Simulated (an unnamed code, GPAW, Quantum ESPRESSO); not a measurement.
# VN2: valence-band photoemission

What would valence photoemission of VN2 look like, and what sets its shape?

Method: DFT, PBE, plane-wave PAW, default files, scalar-relativistic, in the first sound run; inputs show where later runs differ, in the unnamed code, Quantum ESPRESSO 7.5 and GPAW 26.7.0.

**1. The structure**

It takes space group I4/mcm (No. 140, tetragonal). Conventional cell: a = 4.301 Å, b = 4.301 Å, c = 4.983 Å, α = 90.00°, β = 90.00°, γ = 90.00°. Nearest to V lie 8 N at 2.13 Å. Nearest to N lie 1 N at 1.40 Å and 4 V at 2.13 Å. Farther neighbours and most contacts between anions are not listed.

**2. The base run**

First the ground state, then the DOS by atom and shell, which the cross sections turn into spectra. The DOS is taken on a denser mesh than the density.

File input.yaml:

```yaml
crystal:
  lattice:
    - [-2.15075, 2.15075, 2.49135]
    - [2.15075, -2.15075, 2.49135]
    - [2.15075, 2.15075, -2.49135]
  atoms:
    - { symbol: V, position: [0.75, 0.75, 0.0], spin: 2.0 }
    - { symbol: V, position: [0.25, 0.25, 0.0], spin: 2.0 }
    - { symbol: "N", position: [0.3849, 0.1151, 0.5] }
    - { symbol: "N", position: [0.8849, 0.3849, 0.2698] }
    - { symbol: "N", position: [0.6151, 0.8849, 0.5] }
    - { symbol: "N", position: [0.1151, 0.6151, 0.7302] }
magnetization:
  spin_polarized: true
kpoints:
  mp_grid: { grid: [8, 8, 8] }
  band_path:
    path:
      - [[0.0, 0.0, 0.0], [0.0, 0.0, 0.5], [0.25, 0.25, 0.25], [0.0, 0.5, 0.0], [0.0, 0.0, 0.0], [0.5, 0.5, -0.5], [0.436316, 0.563684, -0.436316]]
      - [[-0.436316, 0.436316, 0.436316], [0.0, 0.0, 0.0]]
      - [[0.0, 0.0, 0.5], [-0.372632, 0.372632, 0.5]]
      - [[0.5, 0.5, -0.372632], [0.5, 0.5, -0.5]]
    npoints: 10
scf:
  occupations: { method: fermi_dirac, width: 0.02 }
  n_extra_bands: 16
hamiltonian:
  xc: pbe
  pseudopotentials: { kind: paw }
output:
  forces: true
  stress: true
  dos:
    projected: true
    de: 0.05
    e_range: [-36, 12]
    nscf_kmesh: { grid: [14, 14, 14] }
  fatbands: true
  write_density: true
  write_potential: true
  elf: true
  volumetric_format: npy
```

Launch:

```bash
$ dft run input.yaml --threads 4 --pin off --max-ram 8192MiB --backend cpu --events-out ev --progress --plain --runs-dir out
```

Numbers of over 12 decimals in the logs are rounded to 6 here.

The log of the run:

```text
scf.n_extra_bands = 16 over 23 filled bands (N_el = 46.0): the run solves 39 bands
Engine: dft, x86_64-unknown-linux-gnu
Pseudopotentials: kind: paw
Pseudopotential: V, paw, valence charge 13, recommended cutoff 420 eV (normal), V.paw
Pseudopotential: N, paw, valence charge 5, recommended cutoff 420 eV (normal), N.paw
Functional definition: PBE
  parameter kappa = 0.804
  parameter beta = 0.066725
  exchange = pbe_x(kappa = kappa, mu = beta*pi^2/3)
  correlation = pbe_c(beta = beta)
Crystal: 6 atoms, lattice volume = 46.097 Å³
Basis set: ecut = 420 eV, 873 PW (Γ), exchange–correlation on 54×54×54 points (8 copies of the dense FFT grid, shifted against one another)
Bands: 39, of which v1, the nominal top of the filled ones, is band 23 counted from 1 (22 counted from 0)
Symmetry: 16 space group operations
Space group: I4/mcm (ITA 140), of the structure as read, at distance tolerance 3.6e-5 Å
Magnetic group: BNS 140.541 (UNI 1201), of the structure as read, at distance tolerance 3.6e-5 Å
k-points: 59 of 512
Non-local potential: V, projectors of the file, l = 0: 3, l = 1: 2, l = 2: 3, l = 3: 1
Non-local potential: N, projectors of the file, l = 0: 2, l = 1: 2, l = 2: 1
PAW form: soft (Blöchl's): semilocal exchange-correlation on the pseudo side does not see the compensation charge
PAW one-centre angular grid: V, 590 points (default); XC on 64 Gauss nodes
PAW one-centre angular grid: N, 110 points (default); XC on 64 Gauss nodes
Initial density: superposition of atomic densities (chi_scale 0.1, normalization cell, long waves kept (reshape's long-wave potential 0.00 eV rms))
Starting moments: Σ|m| = 4 μB on 2 of 6 sites
Initial wavefunctions: pseudopotential atomic-orbital guess
Functional: x = pbe(κ = 0.804, μ = 0.219515), c = pbe(β = 0.066725)
SCF iter   1: F=—  HF=-7363.815114 eV  |F-HF|=—  |Δ(HF+E_count)|=         —  Δρ=1.11e-1 (↑1.11e-1 ↓1.02e-1)  dr2=2.51e0  dr2_m=3.92e0  M=0.456 μB ∫|m|=0.703 μB  β_m=0.30  ethr=3.10e-3  ⟨swp⟩=5.1  Hψ=16212  notcnv=0  defer=85
Mixer restart at iter 1: flushing history
preconditioner: auto → Kerker (q_TF=auto, 2.727 Å⁻¹)  [metal: Δε(μ)=0.011 eV  Ē_g=14.350 eV  σ=0.020 eV  W_gap=0.14  n_scr=14 (ndim 8)  ℏωp=30.0 eV  f_vac=0.000  D(μ)=2.10/eV (n_scr^D=14)]
spin=Collinear: Kerker preconditioning applied to the charge; magnetization (m = ρ↑ − ρ↓) channel mixes plain (no charge-response kernel on spin).
SCF iter   2: F=—  HF=-7362.844398 eV  |F-HF|=—  |Δ(HF+E_count)|=   9.71e-1  Δρ=8.06e-2 (↑7.28e-2 ↓8.06e-2)  dr2=1.56e0  dr2_m=2.03e0  M=0.390 μB ∫|m|=0.627 μB  β_m=0.65  ethr=3.10e-3  ⟨swp⟩=2.0  Hψ=6569  notcnv=0  defer=703
SCF iter   3: F=—  HF=-7362.791516 eV  |F-HF|=—  |Δ(HF+E_count)|=   5.29e-2  Δρ=1.50e-2 (↑1.44e-2 ↓1.50e-2)  dr2=2.21e-1  dr2_m=5.12e-2  M=0.159 μB ∫|m|=0.283 μB  β_m=0.71  ethr=3.10e-3  ⟨swp⟩=2.0  Hψ=6927  notcnv=0  defer=826
SCF iter   4: F=—  HF=-7362.678039 eV  |F-HF|=—  |Δ(HF+E_count)|=   1.13e-1  Δρ=5.75e-3 (↑5.75e-3 ↓4.21e-3)  dr2=3.01e-2  dr2_m=1.36e-3  M=0.077 μB ∫|m|=0.135 μB  β_m=0.86  ethr=4.81e-4  ⟨swp⟩=2.9  Hψ=8160  notcnv=0  defer=826
SCF iter   5: F=—  HF=-7362.701720 eV  |F-HF|=—  |Δ(HF+E_count)|=   2.37e-2  Δρ=3.79e-3 (↑3.79e-3 ↓2.43e-3)  dr2=1.66e-2  dr2_m=2.48e-4  M=0.045 μB ∫|m|=0.067 μB  β_m=0.93  ethr=6.55e-5  ⟨swp⟩=2.3  Hψ=7153  notcnv=0  defer=826
SCF iter   6: F=—  HF=-7362.703379 eV  |F-HF|=—  |Δ(HF+E_count)|=   1.66e-3  Δρ=1.05e-3 (↑4.65e-4 ↓1.05e-3)  dr2=3.36e-4  dr2_m=1.81e-4  M=0.034 μB ∫|m|=0.047 μB  β_m=0.96  ethr=3.60e-5  ⟨swp⟩=2.9  Hψ=8107  notcnv=0  defer=826
SCF iter   7: F=—  HF=-7362.703464 eV  |F-HF|=—  |Δ(HF+E_count)|=   8.56e-5  Δρ=3.90e-4 (↑3.78e-4 ↓3.90e-4)  dr2=8.53e-6  dr2_m=5.93e-5  M=0.021 μB ∫|m|=0.027 μB  β_m=0.98  ethr=7.30e-7  ⟨swp⟩=2.6  Hψ=7891  notcnv=0  defer=826
SCF iter   8: F=—  HF=-7362.703487 eV  |F-HF|=—  |Δ(HF+E_count)|=   2.30e-5  Δρ=2.82e-4 (↑2.82e-4 ↓9.63e-5)  dr2=3.94e-5  dr2_m=1.14e-5  M=0.011 μB ∫|m|=0.013 μB  β_m=0.99  ethr=1.85e-8  ⟨swp⟩=2.1  Hψ=7361  notcnv=0  defer=826
SCF iter   9: F=—  HF=-7362.703488 eV  |F-HF|=—  |Δ(HF+E_count)|=   9.92e-7  Δρ=6.59e-5 (↑6.59e-5 ↓5.78e-5)  dr2=2.24e-7  dr2_m=1.56e-6  M=0.003 μB ∫|m|=0.004 μB  β_m=1.00  ethr=1.85e-8  ⟨swp⟩=2.0  Hψ=7047  notcnv=0  defer=826
SCF iter  10: F=—  HF=-7362.703488 eV  |F-HF|=—  |Δ(HF+E_count)|=   1.77e-7  Δρ=7.06e-6 (↑7.06e-6 ↓7.03e-6)  dr2=8.71e-8  dr2_m=5.46e-10  M=0.000 μB ∫|m|=0.000 μB  β_m=1.00  ethr=4.88e-10  ⟨swp⟩=2.3  Hψ=7405  notcnv=0  defer=826
SCF iter  11: F=—  HF=-7362.703488 eV  |F-HF|=—  |Δ(HF+E_count)|=   2.01e-8  Δρ=1.37e-6 (↑1.33e-6 ↓1.37e-6)  dr2=2.75e-9  dr2_m=6.51e-12  M=-0.000 μB ∫|m|=0.000 μB  β_m=1.00  ethr=1.89e-10  ⟨swp⟩=2.7  Hψ=6394  notcnv=0  defer=826
SCF iter  12: F=-7362.703488 eV  HF=-7362.703488 eV  |F-HF|=1.27e-11  |Δ(HF+E_count)|=  4.15e-10  Δρ=2.71e-7 (↑2.44e-7 ↓2.71e-7)  dr2=8.96e-11  dr2_m=3.09e-12  M=-0.000 μB ∫|m|=0.000 μB  ethr=5.98e-12  ⟨swp⟩=9.3  Hψ=25148  notcnv=0
SCF 1 converged in 12 iterations: F = -7362.703488 eV  dr2 = 8.96e-11
  greatest PAW one-centre occupation: 1.000 electrons in one spin orbital (limit 2), on the V atom at site 1 (counted from 0), in its partial waves of l = 0
Symmetry: 8 space group operations
k-points: 59 of 512 (time reversal used)
Initial density: read from a saved state, or passed on in memory by an earlier SCF of this step, an earlier step, the calling program or the single point that the run made first
Starting moments: Σ|m| = 4 μB on 2 of 6 sites; this step starts from the density that it was given
Initial wavefunctions: those read from a saved state, or passed on in memory by an earlier step or the calling program
iter 1 solved again at ethr=1.00e-12 eV; its pass at ethr=2.17e-6 eV (dr2=8.96e-11 eV) is discarded
SCF iter   1: F=—  HF=-7362.703488 eV  |F-HF|=—  |Δ(HF+E_count)|=         —  Δρ=2.71e-7 (↑2.44e-7 ↓2.71e-7)  dr2=8.96e-11  dr2_m=3.09e-12  M=-0.000 μB ∫|m|=0.000 μB  ethr=1.00e-12  ⟨swp⟩=1.0  Hψ=18965  notcnv=0
preconditioner: auto → Kerker (q_TF=auto, 2.727 Å⁻¹)  [metal: Δε(μ)=0.006 eV  Ē_g=14.279 eV  σ=0.020 eV  W_gap=0.07  n_scr=14 (ndim 8)  ℏωp=30.0 eV  f_vac=0.000  D(μ)=3.16/eV (n_scr^D=42)]
spin=Collinear: Kerker preconditioning applied to the charge; magnetization (m = ρ↑ − ρ↓) channel mixes plain (no charge-response kernel on spin).
SCF iter   2: F=—  HF=-7362.703534 eV  |F-HF|=—  |Δ(HF+E_count)|=   4.55e-5  Δρ=1.09e-4 (↑1.09e-4 ↓1.08e-4)  dr2=2.38e-6  dr2_m=3.91e-6  M=-0.000 μB ∫|m|=0.135 μB  ethr=2.17e-6  ⟨swp⟩=1.0  Hψ=16292  notcnv=0
SCF iter   3: F=—  HF=-7362.703541 eV  |F-HF|=—  |Δ(HF+E_count)|=   7.69e-6  Δρ=1.48e-5 (↑1.37e-5 ↓1.48e-5)  dr2=2.57e-7  dr2_m=2.54e-8  M=0.000 μB ∫|m|=0.165 μB  ethr=1.83e-8  ⟨swp⟩=1.0  Hψ=12279  notcnv=0
SCF iter   4: F=—  HF=-7362.703542 eV  |F-HF|=—  |Δ(HF+E_count)|=   1.04e-7  Δρ=1.46e-6 (↑1.45e-6 ↓1.46e-6)  dr2=2.66e-9  dr2_m=7.18e-11  M=-0.000 μB ∫|m|=0.161 μB  ethr=2.17e-10  ⟨swp⟩=1.0  Hψ=9676  notcnv=0
SCF iter   5: F=-7362.703542 eV  HF=-7362.703542 eV  |F-HF|=3.37e-11  |Δ(HF+E_count)|=  2.89e-10  Δρ=1.90e-7 (↑1.56e-7 ↓1.90e-7)  dr2=4.31e-11  dr2_m=3.95e-12  M=0.000 μB ∫|m|=0.161 μB  ethr=7.52e-12  ⟨swp⟩=1.0  Hψ=9678  notcnv=0
an SCF along what the orbitals of the run's state read of its open shells (or to have them read: on a GPU, or by another smearing), with 8 of the crystal's symmetry operations given up, reached no lower state that the run goes on to. This is no proof of a minimum
WARN: the starting moments were not kept: the SCF closed with an absolute magnetisation of 7.3e-6 μB, where they sum to 4 μB in size (2 sites). That is at most 0.1 of that sum. Measured as dr2_m measures the in/out step, that magnetisation stands 2.0e-11 eV from none, at or under the dr2_threshold of 1.0e-7 eV: it is no larger than a step whose dr2_m would equal this threshold. The system may hold no moment; this SCF [...]
NSCF: frozen V_eff on 94 k-points
NSCF: frozen V_eff on 244 k-points
SCF converged after 12 iterations
Magnetization: -0.0000 μB (23.0000 up, 23.0000 down)
Absolute magnetization: 0.0000 μB (∫|ρ↑−ρ↓|, with the PAW one-centre terms)
Spin contamination: 0.0000 ħ² per cell (⟨S²⟩ above its minimum at these occupations)
Per-site moments (μB) at R_I (Å): [(-2.6460205514807774e-6, 0.878732), (-2.64602055143151e-6, 0.878732), (-1.9791664561989044e-7, 0.577649), (-1.9791664570295528e-7, 0.577649), (-1.979166456648189e-7, 0.577649), (-1.9791664570750322e-7, 0.577649)]
Free energy (F): -7362.703488 eV
Harris-Foulkes:  -7362.703488 eV  (|F-HF|=1.27e-11)
Internal energy: -7362.699542 eV  (E = F + TS)
E sigma→0 (E₀):  -7362.701515 eV
Entropy (-TS):   -0.003947 eV (-0.658 meV/atom)
Fermi energy:    17.333506 eV
--- Per-component energies (eV) ---
  E_band       = -183.023945
  E_kinetic    = 1199.932943
  E_local      = -2204.355004  (includes V_loc(G=0)·N_el)
  E_nonlocal   = 86.848510
  E_hartree    = 920.292754
  E_xc         = -503.011173
  E_vxc        = -639.030505  (∫ρ·V_xc dr)
  E_paw        = -2731.249105  (= ΣΔE_a)
  E_vpaw       = -467.005995  (= ΣTr[D̂ρ^β])
  E_aug_tail   = 0.000845  (compensation charges beyond the density's cutoff)
  E_ewald      = -4131.159312
  E_smearing   = -0.003947  (= −TS)
  E_closure    = -0.000000  (closes the sum)
  Σ components = -7362.703488   (vs F -7362.703488, Δ=0.00e0)
--- Forces (eV/Å), atoms counted from 1 ---
  atom   1  V      0.00000000     0.00000000     0.00000000
  atom   2  V      0.00000000     0.00000000     0.00000000
  atom   3  N     -0.30990644     0.30990644     0.00000000
  atom   4  N      0.30990644     0.30990644     0.00000000
  atom   5  N      0.30990644    -0.30990644     0.00000000
  atom   6  N     -0.30990644    -0.30990644     0.00000000
  max |Σ_I F_I| component: 1.11e-16 eV/Å
--- Stress (GPa, compression-positive) ---
       -0.848447       0.000000      -0.000000
        0.000000      -0.848447       0.000000
        0.000000       0.000000      -1.366619
  P = ⅓ Tr σ = -1.0212 GPa (-10.212 kbar)
--- Band table (eV; the first three rows and the last of 118) ---
  k-point 0 ↑: bands = [... 19 lower, 14.4231, 14.6697, 14.7032, 14.7032, 18.0822, 18.2611, 18.2611, 18.6545, ... 12 higher]
  k-point 1 ↑: bands = [... 19 lower, 14.2418, 14.4448, 14.7620, 14.8192, 17.9453, 18.2426, 18.3608, 18.4442, ... 12 higher]
  k-point 2 ↑: bands = [... 19 lower, 13.3313, 14.6158, 14.7396, 15.2180, 17.6273, 17.9641, 18.4950, 18.4987, ... 12 higher]
  k-point 58 ↓: bands = [... 19 lower, 15.1831, 15.1831, 17.0536, 17.1628, 17.2516, 17.2535, 17.3495, 19.2680, ... 12 higher]
```

The job ended after 17 s (4 threads of INTEL XEON PLATINUM 8581C at 2.30GHz (Emerald Rapids), shared host; peak memory 0.96 GiB).

Numbers from this step:

```yaml
free_energy: -7362.7035 eV
energy_at_zero_smearing: -7362.7015 eV
smearing_term_ts: 0.003947 eV
fermi_energy: 17.33 eV
symmetry_operations: 16
pressure: -1.021 GPa
zero_of_energy: Fermi level
share_of_occupied_states_in_no_projected_shell: 0.0059 of the occupied states in the window
dos_at_the_fermi_level: 2.591 states/eV/cell
```

Electronic bands along the path, in eV, zero at the Fermi level; # counts the bands kept:

```csv
point,up #11,up #12,up #13,up #14,down #11,down #12,down #13,down #14
Γ,-2.64,0.74,0.92,0.92,-2.64,0.74,0.92,0.92
halfway,-2.12,0.29,0.62,1.15,-2.12,0.29,0.62,1.15
X,-1.40,-0.01,0.80,1.09,-1.40,-0.01,0.80,1.09
halfway,-1.39,0.15,0.91,1.54,-1.39,0.15,0.91,1.54
P,0.07,0.07,0.72,0.72,0.07,0.07,0.72,0.72
halfway,-0.01,-0.01,0.82,0.82,-0.01,-0.01,0.82,0.82
N,0.15,0.15,0.73,0.73,0.15,0.15,0.73,0.73
halfway,-1.59,0.52,0.82,0.82,-1.59,0.52,0.82,0.82
Γ,-2.64,0.74,0.92,0.92,-2.64,0.74,0.92,0.92
halfway,-0.17,0.27,0.53,0.70,-0.17,0.27,0.53,0.70
M,-0.18,-0.09,-0.09,0.01,-0.18,-0.09,-0.09,0.01
halfway,-0.20,-0.06,-0.02,0.00,-0.20,-0.06,-0.02,0.00
S,-0.26,-0.03,0.02,0.15,-0.26,-0.03,0.02,0.15
jump to S0,-0.26,-0.03,0.02,0.15,-0.26,-0.03,0.02,0.15
halfway,-1.54,0.20,0.62,1.38,-1.54,0.20,0.62,1.38
Γ,-2.64,0.74,0.92,0.92,-2.64,0.74,0.92,0.92
jump to X,-1.40,-0.01,0.80,1.09,-1.40,-0.01,0.80,1.09
halfway,-0.96,0.20,0.29,0.95,-0.96,0.20,0.29,0.95
R,-0.32,-0.04,0.10,0.33,-0.32,-0.04,0.10,0.33
jump to G,-0.32,-0.04,0.10,0.33,-0.32,-0.04,0.10,0.33
halfway,-0.21,-0.04,-0.01,0.04,-0.21,-0.04,-0.01,0.04
M,-0.18,-0.09,-0.09,0.01,-0.18,-0.09,-0.09,0.01
```

Of the projections kept (V s, V d, N s, N p, not projected), the largest for each band there; the rest of the weight can lie on other orbitals:

```csv
point,up #11,up #12,up #13,up #14,down #11,down #12,down #13,down #14
Γ,N p 0.88,V d 1.00,V d 0.93,V d 0.93,N p 0.88,V d 1.00,V d 0.93,V d 0.93
X,N p 0.96,V d 0.88,V d 1.00,V d 0.91,N p 0.96,V d 0.88,V d 1.00,V d 0.91
P,V d 0.86,V d 0.86,V d 0.79,V d 0.79,V d 0.86,V d 0.86,V d 0.79,V d 0.79
N,V d 0.79,V d 0.79,V d 0.74,V d 0.74,V d 0.79,V d 0.79,V d 0.74,V d 0.74
Γ,N p 0.88,V d 1.00,V d 0.93,V d 0.93,N p 0.88,V d 1.00,V d 0.93,V d 0.93
M,V d 0.69,V d 0.62,V d 0.83,V d 1.00,V d 0.69,V d 0.62,V d 0.83,V d 1.00
```

The DOS has structure finer than the step of the table below, so its rows give means over 1 eV, whole bins alone (the curve runs from -23.3 to 11.9 eV). Peaks (eV: height): total 0.4: 5.50, 0.7: 8.02, 1.0: 7.03, 2.7: 6.19; N 2p -5.0: 3.26, -2.6: 2.36, 2.7: 2.27, 8.5: 3.28; V 3d 0.4: 4.53, 0.7: 6.38, 1.0: 5.53, 2.1: 3.63; N 2s -20.4: 2.07, -20.1: 2.18, -13.0: 3.01, 7.9: 0.821; V 4s -21.0: 0.197, -13.2: 0.177, 10.9: 1.30.

* holds the states left over by the projection beside any projected weight of its own. The DOS by E, zero at the Fermi level; means over each step; values in states/eV/cell:

```csv
E (eV),total,N 2p,V 3d,N 2s,V 4s,V 4p*
-22,0.0846,0.00808,8.1e-5,0.0460,0.0299,3.4e-4
-21,1.18,0.183,0.0182,0.782,0.179,0.0141
-20,2.40,0.434,0.127,1.77,0.0462,0.0183
-19,0.334,0.0698,0.0151,0.248,1.6e-4,3.9e-4
-18,0,0,0,0,0,0
-17,0,0,0,0,0,0
-16,0,0,0,0,0,0
-15,0,0,0,0,0,0
-14,0.521,0.155,0.0343,0.259,0.0676,0.00394
-13,3.20,0.761,0.307,1.97,0.118,0.0362
-12,0.277,0.0618,0.0191,0.189,0.00198,0.00387
-11,0,0,0,0,0,0
-10,0.569,0.440,0.0769,0.0119,0.0365,0.00386
-9,2.34,1.83,0.285,0.106,0.0878,0.0320
-8,2.33,1.81,0.298,0.138,0.0482,0.0354
-7,1.59,1.21,0.239,0.103,0.0168,0.0229
-6,2.32,1.67,0.459,0.135,0.0275,0.0249
-5,3.31,2.32,0.802,0.108,0.0432,0.0354
-4,2.44,1.40,0.916,0.0288,0.0527,0.0414
-3,4.05,2.11,1.82,0.0228,0.0155,0.0776
-2,1.36,0.661,0.663,0.0129,0.00221,0.0175
-1,0.996,0.312,0.655,0.0147,0.00445,0.00970
0,2.84,0.330,2.33,0.146,0.0149,0.0210
1,5.90,0.893,4.64,0.290,0.0207,0.0538
2,4.33,1.03,2.98,0.242,0.0205,0.0527
3,4.10,1.55,2.34,0.107,0.0404,0.0615
4,1.39,0.690,0.645,0.0256,0.00487,0.0214
5,0.152,0.0824,0.0666,8.8e-4,1.0e-4,0.00205
6,0,0,0,0,0,0
7,0.0209,0.0106,5.4e-4,0.00626,0.00162,0.00192
8,2.79,1.78,0.0810,0.592,0.0697,0.271
9,1.19,0.864,0.0312,0.191,0.00393,0.0962
10,0.439,0.0984,0.00163,0.0711,0.156,0.111
11,1.74,0.224,0.0155,0.116,0.772,0.609
```

This run's widths, added to any smearing of the DOS itself: Gaussian 0.2 eV, Lorentzian 0.1 eV. Intensity against binding energy, zero at the Fermi level; values in % of the maximum within 13 eV:

```csv
binding energy (eV),21.2 eV,60 eV,1486.7 eV,8047.8 eV
-1,0.548,0.637,0.184,0.0658
0,18.0,27.1,8.40,2.66
1,21.9,27.4,7.28,1.75
2,24.1,25.4,6.18,1.41
3,99.8,99.3,23.0,5.08
4,62.8,57.2,14.2,6.10
5,98.8,76.5,19.8,10.1
6,56.7,42.7,12.6,7.58
7,27.2,18.8,5.25,3.22
8,57.8,39.5,12.1,9.00
9,57.4,38.6,11.4,9.56
10,8.47,5.73,1.64,1.67
11,0.680,0.736,0.608,0.582
12,-,1.73,2.90,2.88
13,-,55.9,98.4,98.8
14,-,6.91,12.0,14.0
15,-,0.388,0.582,0.610
16,-,0.220,0.317,0.323
17,-,0.196,0.312,0.316
18,-,0.281,0.537,0.544
19,-,3.95,8.92,8.84
20,-,33.5,76.9,77.0
21,-,10.6,29.2,35.5
22,-,0.490,1.30,1.64
23,-,0.145,0.307,0.340
```

Maxima picked by a test of local sharpness, so broad peaks and shoulders can be missing; peaks within 0.45 eV of a curve's cut are left out. Valence peaks, by row:

```csv
photon energy (eV),binding energy (eV),height (% of the maximum within 13 eV),main shell,its share (%)
21.2,8.45,68.64,N 2p,90.69
21.2,6.55,58.95,N 2p,87.23
21.2,5,100,N 2p,82.09
21.2,4.05,62.93,N 2p,70.44
21.2,2.95,99.85,N 2p,63.47
21.2,1.5,23.45,N 2p,54.56
21.2,0.2,26.73,V 3d,72.15
60,20,33.72,N 2s,63.86
60,13,57.29,N 2s,46.52
60,8.45,46.23,N 2p,72.4
60,6.55,42.78,N 2p,64.64
60,5,77.43,N 2p,56.99
60,4,57.33,V 3d,57.79
60,3.15,100,V 3d,66.45
60,0.15,38.57,V 3d,89.12
1487,20.35,70.77,N 2s,95.02
1487,20,77.48,N 2s,96.29
1487,13,100.6,N 2s,91.76
1487,8.45,13.11,N 2s,38.74
1487,6.6,13.64,N 2s,47.08
1487,5,20.13,V 3d,42.4
1487,4,14.18,V 3d,63.06
1487,3.15,23.36,V 3d,76.82
1487,0.15,11.42,V 3d,81.29
8048,20.4,73.66,N 2s,91.66
8048,20.05,77.54,N 2s,96.38
8048,13,100.9,N 2s,92.06
8048,6.6,8.91,N 2s,72.5
8048,5,10.24,N 2s,55.08
8048,4.2,6.385,V 4s,51.54
8048,3.2,5.268,V 3d,44.1
```

[end of part 1 of 10]

[Logs are printed without paths, hosts, clocks, repeated set-up lines and the standing remarks that a program may print on its own settings, such as how far it seeks lower states.]

[Hosts, paths, dates, database ids (printed as entryN), source tags and the programs' standing remarks are cut or masked in the printed files.]

[Maps of the electrostatic potential energy from the unnamed code leave out the sawtooth potential of an applied field or a dipole correction, so their vacuum need not be flat; work functions include it.]

[Peak lists hold at most the 14 tallest peaks of each spectrum; further lines can be left out.]
